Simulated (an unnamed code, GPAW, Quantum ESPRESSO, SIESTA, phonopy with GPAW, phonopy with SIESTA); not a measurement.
# SnSe2 (P-3m1): modes at Γ in several programs, part 2 of 3

Is this structure of SnSe2 (P-3m1) stable at the zone centre, and do the programs agree?

unnamed code; DFT LDA, scalar-relativistic, plane waves, PAW (first level; the others are named where they enter).

So far. Step 2 (A probe with smearing): A gap of 0.82 eV opens on this mesh, so the crystal is taken as an insulator. Step 4 (Tight relaxation): Little changed from the start: no atom moved by 0.005 Å and no cell edge by 0.1 %.

## (5) Linear response in the unnamed code

Linear response needs no supercell and no finite shift, so it serves as the reference. The response to a field is asked too, for the Born charges and infrared strengths.

Input file input.yaml:

```yaml
crystal:
  lattice:
    - [3.7695304131, 0.0, 0.0]
    - [-1.8847652065, 3.2645090981, 0.0]
    - [0.0, 0.0, 29.9272]
  atoms:
    - { symbol: Sn, position: [0.0, 0.0, 0.3341441899] }
    - { symbol: Se, position: [0.3333333333, 0.6666666667, 0.386885304] }
    - { symbol: Se, position: [0.6666666667, 0.3333333333, 0.2814030758] }
  periodic: [true, true, false]
kpoints:
  mp_grid: { grid: [9, 9, 1] }
hamiltonian:
  xc: lda
scf:
  occupations: { method: fixed }
output:
  eigenvalues: true
phonons:
  method: dfpt
  dielectric: true
```

Run with:

```
> dft run input.yaml --threads 2 --pin off --max-ram 5120MiB --backend cpu --events-out ev --progress --plain --runs-dir out
```

Numbers of over 12 decimals in the logs are rounded to 6 here.

Output:

```text
Warning: phonons.dielectric: true without phonons.rigid_motions: the static dielectric tensor ε⁰ will be withheld (ε∞, Z* and the rows of modes are given); for a crystal or a slab, whose only rigid motions are the translations, set phonons.rigid_motions: translations
Warning: crystal.symmetry: narrowed to the stabiliser of the run's FFT grids — unitary ops 12 → 6. A phonons.method: dfpt run fills in the rows of the dynamical matrix that it does not solve by its symmetry operations, which is exact only for operations that map its FFT grids onto themselves: filled in by any other, the frequencies could depend on the order in which like atoms are typed, or, by more than the grids' own error, on where the crystal sits among the grids' points. Excluded: 6 operations. The run can therefore solve more perturbations, solve them on more k-points, or both, and cost more. [rest of the remark cut]
[...]
Crystal: 3 atoms, lattice volume = 368.274 Å³
Basis set: ecut = 420 eV, 7253 PW (Γ), exchange–correlation on 54×54×432 points (8 copies of the dense FFT grid, shifted against one another)
Bands: 28, of which v1, the nominal top of the filled ones, is band 23 counted from 1 (22 counted from 0)
Symmetry: 12 space group operations
k-points: 25 of 81 (irreducible under 2 space group operations, time reversal used)
[...]
SCF iter   1: F=—  HF=-16646.869889 eV  |F-HF|=—  |Δ(HF+E_count)|=         —  Δρ=2.66e-3  dr2=1.35e-2  ethr=1.77e-3  ⟨swp⟩=7.3  Hψ=3161  notcnv=0  defer=69
[...]
SCF iter   9: F=-16646.863988 eV  HF=-16646.863988 eV  |F-HF|=1.38e-10  |Δ(HF+E_count)|=   2.31e-9  Δρ=7.06e-8  dr2=1.96e-11  ethr=1.00e-12  ⟨swp⟩=27.3  Hψ=6692  notcnv=0
SCF 1 converged in 9 iterations: F = -16646.863988 eV  dr2 = 1.96e-11
[...]
NSCF: frozen V_eff on 2 k-points
DFPT response loops at Γ: preconditioner auto → none (the input reference at scf.mixing.eps_inf says where Resta's filter doesn't serve); β = 0.50; Broyden in place of MSR1
── the response to a field inside a basis, on 12×12×1 k-points: an SCF that follows is theirs, and a resumed run solves both again ──
Bands: 24, of which v1, the nominal top of the filled ones, is band 23 counted from 1 (22 counted from 0)
k-points: 42 of 144 (irreducible under 2 space group operations, time reversal used)
[...]
Eigensolver: Dense (42 Hₖ)
SCF iter   1: F=—  HF=-16646.855434 eV  |F-HF|=—  |Δ(HF+E_count)|=         —  Δρ=5.64e-5  dr2=5.33e-6  ethr=1.00e-1
[...]
SCF iter   4: F=-16646.855434 eV  HF=-16646.855434 eV  |F-HF|=1.74e-8  |Δ(HF+E_count)|=   1.93e-8  Δρ=1.29e-6  dr2=8.46e-9  ethr=4.91e-10
SCF 1 converged in 4 iterations: F = -16646.855434 eV  dr2 = 8.46e-9
[...]
SCF converged after 9 iterations
Free energy (F): -16646.863988 eV
[...]
Internal energy: -16646.863988 eV  (E = F + TS)
E sigma→0 (E₀):  -16646.863988 eV
Fermi energy:    -6.117135 eV
[...]
--- Band table (eV; the first three rows and the last of 25) ---
  k-point 0: bands = [... 19 lower, -6.6265, -6.6265, -6.1919, -6.1919, -4.5211, -3.1052, -1.5171, -1.5171, ... 1 higher]
  k-point 1: bands = [... 19 lower, -7.3539, -7.0165, -6.8647, -6.1171, -3.9182, -2.4556, -1.6574 (-1.6574°), -1.2192, ... 1 higher]
  k-point 2: bands = [... 19 lower, -7.9709, -7.6399, -7.1392, -6.1985, -4.0957, -2.1568, -0.7326 (-0.7326°), -0.6618, ... 1 higher]
  k-point 24: bands = [... 19 lower, -9.4919, -8.3873, -7.5041, -6.6614, -4.0914, -1.5046, -0.6196, -0.0849, ... 1 higher]
  ° read free of the cell's end (the report's vacuum.weakly_bound_levels)
--- Phonons (Γ-DFPT): 6 representative perturbations + reference, on 25 of 81 k-points (Σ response iterations 22) ---
  ASR residual: 2.190e-4 → 0.000e0 eV/Å²; symmetrization residual: 9.367e-5 eV/Å²
  The last average, over the group as it would stand without the narrowing to the FFT grids, took up to 5.639e-6 eV/Å² of the zone centre's force constants
  ASR residual per site (eV/Å²): 2.19e-4 3.91e-5 2.19e-5
  Γ frequencies (cm⁻¹): 0.00 0.00 0.00 110.87 110.87 150.22 150.22 187.84 261.49
  ε∞ (high-frequency dielectric tensor):
        3.140078    -0.000000    -0.000000
       -0.000000     3.140078     0.000000
       -0.000000     0.000000     1.176747
  α∞ (the layer's polarisability for a field applied outside it; Å, Gaussian; ε∞ is over the cell's 29.927 Å):
        5.096662    -0.000000    -0.000000
       -0.000000     5.096662     0.000000
       -0.000000     0.000000     0.420929
  ε⁰ (static dielectric tensor): not given — the deck does not say what the cell's rigid motions are, and on a molecule in a box or a wire the rigid rotations would enter the sum over the modes at Γ. For a crystal or a slab, whose only rigid motions are the translations, set phonons.rigid_motions: translations.
  Born effective charges Z* (e; rows j = field, columns β = displacement):
    site 0:
         4.89515    0.00000   -0.00000
         0.00000    4.89515    0.00000
        -0.00000    0.00000    0.28183
    site 1:
        -2.44758   -0.00000    0.00000
        -0.00000   -2.44758   -0.00000
         0.00000   -0.00000   -0.14091
    site 2:
        -2.44758   -0.00000    0.00000
        -0.00000   -2.44758   -0.00000
         0.00000   -0.00000   -0.14091
  Z* charge neutrality: 6.840e-3 e pre-enforcement
  solved inside a basis spanned on kpoints, on 12×12×1 k-points, its susceptibility summed on 16×16×1: ε∞ is read to err by 1.1e-2, Z* by 4.1e-2 e (field_mesh: kpoints solves on kpoints); Z* is corrected for what the basis lacks
  optical modes at Γ without the LO–TO term, one row a degenerate level:
      ω (cm⁻¹)  modes    IR ((D/Å)²/amu)
        110.87      2             0.0000
        150.22      2            16.3145
        187.84      1             0.0000
        261.49      1             0.0270
```

The job ended after 3.7 min (2 threads of Arm Neoverse V1, shared host; peak memory 1.7 GiB; 7.3 min of CPU time).

Worked out from the results:

```yaml
sum_rule_residual_before_enforcement: 2.19e-4 eV/Å²
miss_of_the_charge_sum_rule: 0.006840 e
estimated_error_of_the_dielectric_tensor: 0.01141
estimated_error_of_the_born_charges: 0.04051 e
highest_optical_zone_centre_mode_no_lo_to_term: 261.5 cm⁻¹
lowest_optical_zone_centre_mode: 110.9 cm⁻¹
mean_high_frequency_dielectric_constant: 2.486
largest_born_charge_in_size_third_of_the_trace: 3.357 e
```

No LO-TO term; unit eigenvectors of the mass-weighted matrix. Modes at Γ, with each element's share of the kinetic energy:

```
mode  frequency (cm⁻¹)  Sn %  Se %
   1               0.0    43    57
   2               0.0    43    57
   3               0.0    43    57
   4             110.9     0   100
   5             110.9     0   100
   6             150.2    57    43
   7             150.2    57    43
   8             187.8     0   100
   9             261.5    57    43
```

Displacements in mode 5 (110.9 cm⁻¹), the largest set to 1:
```
Sn1  0.00  0.00  0.00
Se2  0.00  1.00  0.00
Se3  0.00 -1.00  0.00
```

Displacements in mode 6 (150.2 cm⁻¹), the largest set to 1:
```
Sn1  0.00  1.00  0.00
Se2  0.00 -0.75  0.00
Se3  0.00 -0.75  0.00
```

Transverse modes. Lines of the infrared spectrum (strongest = 100):

```
position (cm⁻¹)  label  IR intensity ((D/Å)²/amu), degenerate modes summed, relative
            111     Eg                                                           0.0
            150     Eu                                                           100
            188    A1g                                                           0.0
            262    A2u                                                           0.2
```

The lowest optical mode at Γ lies at 111 cm⁻¹.

## (6) Relaxing the atoms, Quantum ESPRESSO LDA

The cell is kept, and the atoms are brought to rest at this level, so that the force constants belong to its own geometry. Plane waves with PseudoDojo NC potentials: the basis doesn't move with the atoms and converges with the cutoff.

This step: DFT LDA, scalar-relativistic, plane waves, PseudoDojo norm-conserving pseudopotentials (Quantum ESPRESSO 7.5).

Input file relax.py:

```python
import os
import numpy as np
from ase.io import read, write
from ase.calculators.espresso import Espresso, EspressoProfile
from ase.constraints import FixSymmetry
from ase.optimize import BFGS

def calculator(label):
    return Espresso(profile=EspressoProfile(command='mpirun -n 2 pw.x -nk 2', pseudo_dir=os.path.abspath('pseudo')), directory=label,
                    pseudopotentials={'Sn': 'Sn.upf', 'Se': 'Se.upf'}, kpts=(9, 9, 1),
                    input_data=dict(ecutwfc=78.0, ecutrho=312.0, occupations='smearing', smearing='gaussian', degauss=0.002, conv_thr=1e-10,
                                    mixing_beta=0.7, electron_maxstep=200, tprnfor=True, tstress=False))

atoms = read('POSCAR')
atoms.set_constraint(FixSymmetry(atoms, symprec=1e-3))
atoms.calc = calculator('relax')
opt = BFGS(atoms, trajectory='relax.traj')
if not opt.run(fmax=0.002, steps=80):
    raise RuntimeError('relaxation not converged')
print('cell', atoms.cell.cellpar().round(4), 'volume per atom', round(atoms.get_volume() / len(atoms), 4))
```

Input file POSCAR:

```
Sn Se
 1.0000000000000000
     3.7695304131100174   -0.0000000000288676    0.0000000000000000
    -1.8847652065300087    3.2645090981057585    0.0000000000000000
     0.0000000000000000    0.0000000000000000   29.9271999999999991
 Sn  Se 
   1   2
Direct
  0.0000000000000000  0.0000000000000000  0.3341441899000001
  0.3333333333333333  0.6666666666666666  0.3868853040000000
  0.6666666666666665  0.3333333333333333  0.2814030758000000
```

Run with:

```
> python relax.py
```

Output:

```text
[clock times left out]
Step          Energy          fmax
BFGS:    0    -8734.059266        0.015715
BFGS:    1    -8734.059273        0.013413
BFGS:    2    -8734.059290        0.000054
cell [  3.7695   3.7695  29.9272  90.      90.     120.    ] volume per atom 122.758
```

Hardware: 2 MPI ranks.

No atom moved by 0.005 Å in the relaxation.

The free energy falls by 0.0 meV an atom, and the optimiser's largest gradient ends at 5.4e-5 eV/Å.

## (7) Displaced cells, Quantum ESPRESSO LDA

At the zone centre all cells move alike, so single atoms of the unit cell are moved, by 0.02 Å along the few directions that symmetry leaves unlike. In this tall cell the chosen directions point almost along c, so the in-plane shifts are only some thousandths of an Å and the in-plane and shear modes carry more noise.

Input file forces.py:

```python
import os
import numpy as np
from ase.io import read, write
from ase.calculators.espresso import Espresso, EspressoProfile
from glob import glob

def calculator(label):
    return Espresso(profile=EspressoProfile(command='mpirun -n 2 pw.x -nk 2', pseudo_dir=os.path.abspath('pseudo')), directory=label,
                    pseudopotentials={'Sn': 'Sn.upf', 'Se': 'Se.upf'}, kpts=(9, 9, 1),
                    input_data=dict(ecutwfc=78.0, ecutrho=312.0, occupations='smearing', smearing='gaussian', degauss=0.002, conv_thr=1e-10,
                                    mixing_beta=0.7, electron_maxstep=200, tprnfor=True, tstress=False))

forces = []
for name in sorted(glob('POSCAR-*')):
    atoms = read(name, format='vasp')
    atoms.calc = calculator(name.replace('POSCAR', 'disp'))
    forces.append(atoms.get_forces())
    print(name, 'energy', round(atoms.get_potential_energy(), 6), 'eV  largest force', round(float(abs(forces[-1]).max()), 5), 'eV/A', flush=True)
np.save('forces.npy', np.array(forces))
```

Input file POSCAR:

```
Sn Se
 1.0000000000000000
     3.7695304076569833    0.0000000000000000    0.0000000000000000
    -1.8847652038284917    3.2645090933688587    0.0000000000000000
     0.0000000000000000    0.0000000000000000   29.9271999999999991
 Sn  Se 
   1   2
Direct
  0.0000000000000000  0.0000000000000000  0.3341442000000000
  0.3333333333333333  0.6666666666666666  0.3869365000000000
  0.6666666666666665  0.3333333333333333  0.2813519000000000
```

Input file displace.py:

```python
import phonopy
from phonopy.interface.calculator import read_crystal_structure, write_supercells_with_displacements

cell, info = read_crystal_structure('POSCAR', interface_mode='vasp')
ph = phonopy.Phonopy(cell, supercell_matrix=[1, 1, 1], primitive_matrix='P')
ph.generate_displacements(distance=0.02)
write_supercells_with_displacements('vasp', ph.supercell, ph.supercells_with_displacements)
ph.save('phonopy_disp.yaml')
print(len(ph.supercells_with_displacements), 'displaced supercells of', len(ph.supercell), 'atoms')
```

Run with:

```
> python displace.py
> python forces.py
```

Output:

```text
POSCAR-001 energy -8734.055932 eV  largest force 0.33664 eV/A
POSCAR-002 energy -8734.057453 eV  largest force 0.18361 eV/A
```

The run was cut off at its time limit.

The time allotted to this level ran out, so this level gives no phonons.

## (8) Relaxing the atoms, GPAW LDA dzp

The cell is kept, and the atoms are brought to rest at this level, so that the force constants belong to its own geometry. Atomic orbitals (dzp) on a grid make a smaller and less complete basis than plane waves.

This step: DFT LDA, scalar-relativistic, numerical atomic orbitals (dzp), GPAW PAW setups (GPAW 26.7.0).

Input file relax.py:

```python
import os
import numpy as np
from ase.io import read, write
from gpaw import GPAW, FermiDirac
from ase.constraints import FixSymmetry
from ase.optimize import BFGS

def calculator(label):
    return GPAW(mode='lcao', basis='dzp', h=0.2, xc='LDA', kpts={'size': (9, 9, 1), 'gamma': True},
                occupations=FermiDirac(0.01), convergence={'density': 1e-7}, maxiter=200, txt=label + '.txt')

atoms = read('POSCAR')
atoms.set_constraint(FixSymmetry(atoms, symprec=1e-3))
atoms.calc = calculator('relax')
opt = BFGS(atoms, trajectory='relax.traj')
if not opt.run(fmax=0.002, steps=80):
    raise RuntimeError('relaxation not converged')
print('cell', atoms.cell.cellpar().round(4), 'volume per atom', round(atoms.get_volume() / len(atoms), 4))
```

Input file POSCAR:

```
Sn Se
 1.0000000000000000
     3.7695304131100174   -0.0000000000288676    0.0000000000000000
    -1.8847652065300087    3.2645090981057585    0.0000000000000000
     0.0000000000000000    0.0000000000000000   29.9271999999999991
 Sn  Se 
   1   2
Direct
  0.0000000000000000  0.0000000000000000  0.3341441899000001
  0.3333333333333333  0.6666666666666666  0.3868853040000000
  0.6666666666666665  0.3333333333333333  0.2814030758000000
```

Run with:

```
> mpirun -n 2 gpaw python relax.py
```

Output:

```text
[clock times left out]
Step          Energy          fmax
BFGS:    0      -12.835161        0.202341
BFGS:    1      -12.836240        0.170002
BFGS:    2      -12.838655        0.014868
BFGS:    3      -12.838671        0.001796
cell [  3.7695   3.7695  29.9272  90.      90.     120.    ] volume per atom 122.758
cell [  3.7695   3.7695  29.9272  90.      90.     120.    ] volume per atom 122.758
```

Relaxation path:

```
step  energy less that of the first step (eV)  largest force (eV/Å)
   1                                   0.0000                0.2023
   2                                  -0.0011                0.1700
   3                                  -0.0035                0.0149
   4                                  -0.0035                0.0018
```

The atoms that moved most (Å):

```
atom     dx     dy      dz  length
 Se2  0.000  0.000   0.017   0.017
 Se3  0.000  0.000  -0.017   0.017
```

The relaxed structure:

```xyz
3
Lattice="3.7695 0.0000 0.0000 -1.8848 3.2645 0.0000 0.0000 0.0000 29.9272" Properties=species:S:1:pos:R:3
Sn    0.0000    0.0000   10.0000
Se    0.0000    2.1763   11.5953
Se    1.8848    1.0882    8.4047
```

Forces of 0.039 eV/Å that break the symmetry were held off by the constraint and remain in the displaced cells.

## (9) Displaced cells, GPAW LDA dzp

In this tall cell the chosen directions point almost along c, so the in-plane shifts are only some thousandths of an Å and the in-plane and shear modes carry more noise.

Input file forces.py:

```python
import os
import numpy as np
from ase.io import read, write
from gpaw import GPAW, FermiDirac
from glob import glob
from ase.parallel import parprint, world

def calculator(label):
    return GPAW(mode='lcao', basis='dzp', h=0.2, xc='LDA', kpts={'size': (9, 9, 1), 'gamma': True},
                occupations=FermiDirac(0.01), convergence={'density': 1e-7}, maxiter=200, txt=label + '.txt')

forces = []
for name in sorted(glob('POSCAR-*')):
    atoms = read(name, format='vasp')
    atoms.calc = calculator(name.replace('POSCAR', 'disp'))
    forces.append(atoms.get_forces())
    parprint(name, 'energy', round(atoms.get_potential_energy(), 6), 'eV  largest force', round(float(abs(forces[-1]).max()), 5), 'eV/A', flush=True)
if world.rank == 0:
    np.save('forces.npy', np.array(forces))
```

Input file POSCAR:

```
Sn Se
 1.0000000000000000
     3.7695304076569833    0.0000000000000000    0.0000000000000000
    -1.8847652038284917    3.2645090933688587    0.0000000000000000
     0.0000000000000000    0.0000000000000000   29.9271999999999991
 Sn  Se 
   1   2
Direct
  0.0000000000000000  0.0000000000000000  0.3341442000000000
  0.3333333333333333  0.6666666666666666  0.3874488000000000
  0.6666666666666665  0.3333333333333333  0.2808396000000000
```

displace.py is that of step 7.

Run with:

```
> python displace.py
> mpirun -n 2 gpaw python forces.py
```

Output:

```text
POSCAR-001 energy -12.835019 eV  largest force 0.3468 eV/A
POSCAR-002 energy -12.836557 eV  largest force 0.22849 eV/A
POSCAR-003 energy -12.836034 eV  largest force 0.18817 eV/A
```

Hardware: 2 MPI ranks.

The largest force components lie between 0.19 and 0.35 eV/Å.

[end of part 2 of 3]

[Host names and launcher messages were left out of these logs when they were recorded.]

[Logs are printed without paths, hosts, clocks, repeated set-up lines and the standing remarks that a program may print on its own settings, such as how far it seeks lower states.]

[Hosts, paths, dates, database ids (printed as entryN), source tags and the programs' standing remarks are cut or masked in the printed files.]
